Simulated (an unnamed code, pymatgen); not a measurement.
# Powder indexing, worked

A single-phase powder gives the lines below with neutrons of λ = 1.225 Å. Its formula is Hf3Fe. Its calculated density is 13.35 g/cm³.

The pattern is calculated, not measured: kinematic powder neutron diffraction, constant wavelength, bound coherent scattering lengths of natural elements, Lorentz factor 1/(sin² θ cos θ), nuclear scattering alone (pymatgen; no thermal factor). Listed are the 25 strongest lines between 10° and 70°.

| 2θ (°) | I |
| --- | --- |
| 12.898 | 3.8 |
| 25.963 | 23.3 |
| 30.885 | 100.0 |
| 33.227 | 20.3 |
| 34.576 | 1.4 |
| 35.780 | 1.1 |
| 38.510 | 3.5 |
| 42.644 | 18.6 |
| 42.942 | 4.7 |
| 45.796 | 29.8 |
| 48.709 | 1.5 |
| 53.395 | 5.3 |
| 56.260 | 30.7 |
| 57.743 | 40.7 |
| 57.913 | 33.3 |
| 58.628 | 4.0 |
| 59.437 | 1.5 |
| 61.333 | 1.3 |
| 62.902 | 1.6 |
| 64.355 | 7.9 |
| 64.579 | 4.2 |
| 66.106 | 2.4 |
| 68.333 | 2.0 |
| 69.078 | 6.3 |
| 69.756 | 5.9 |

**Task.** Index the lines, give the cell and say what the absences tell of the space group.

A cell with hexagonal axes accounts for every line: 1/d² = 4(h² + hk + k²)/(3a²) + l²/c². Least squares over the listed lines gives 4/(3a²) = 0.033628 and 1/c² = 0.054476 Å⁻².

| 2θ (°) | 1/d² obs | hkl | 1/d² calc |
| --- | --- | --- | --- |
| 12.898 | 0.03363 | 100 | 0.03363 |
| 25.963 | 0.13451 | 200 | 0.13451 |
| 30.885 | 0.18899 | 201 | 0.18899 |
| 33.227 | 0.21790 | 002 | 0.21790 |
| 34.576 | 0.23540 | 210 | 0.23540 |
| 35.780 | 0.25154 | 102 | 0.25153 |
| 38.510 | 0.28988 | 211 | 0.28987 |
| 42.644 | 0.35242 | 202 | 0.35242 |
| 42.942 | 0.35713 | 301 | 0.35713 |
| 45.796 | 0.40354 | 220 | 0.40354 |
| 48.709 | 0.45330 | 212 | 0.45330 |
| 53.395 | 0.53805 | 400 | 0.53805 |
| 56.260 | 0.59252 | 401 | 0.59253 |
| 57.743 | 0.62145 | 222 | 0.62144 |
| 57.913 | 0.62480 | 203 | 0.62480 |
| 58.628 | 0.63894 | 320 | 0.63894 |
| 59.437 | 0.65508 | 312 | 0.65507 |
| 61.333 | 0.69342 | 321 | 0.69341 |

(The table shows the first 18 lines; the rest index alike.) Cell: a = 6.2968 Å, c = 4.2845 Å; volume 147.1 Å³.

In the true structure no condition holds for general hkl: the lattice is primitive. Further conditions: hhl: l=2n (conditions on zones mark glide planes, those on rows screw axes). Absences alone leave P31c, P-31c, P6_3mc, P-62c and P6_3/mmc; intensities must choose among them.

Z = ρV/(1.6605 M) = 13.35 × 147.1/(1.6605 × 591.32) = 2.00, so Z = 2.

The structure behind the pattern is Hf3Fe in P6_3/mmc (no. 194):

| site | atom | x | y | z |
| --- | --- | --- | --- | --- |
| 6h | Hf | 0.1810 | 0.8190 | 3/4 |
| 2c | Fe | 2/3 | 1/3 | 3/4 |

A made-up structure: cell and coordinates come from a PBEsol relaxation of a made-up starting structure.

What the underlying runs cost (Hf3Fe), all on 4 threads of Arm Neoverse V1, shared host:

| program | run | level | atoms | k-mesh | cutoff | wall time |
| --- | --- | --- | --- | --- | --- | --- |
| pymatgen | neutron powder pattern | – | – | – | – | 1.6 s |
| unnamed code | cell relaxation | PBEsol, spin-polarised | 8 | 5×5×6 | 420 eV | 4.4 min |

[A formula made up here can match a known compound.]
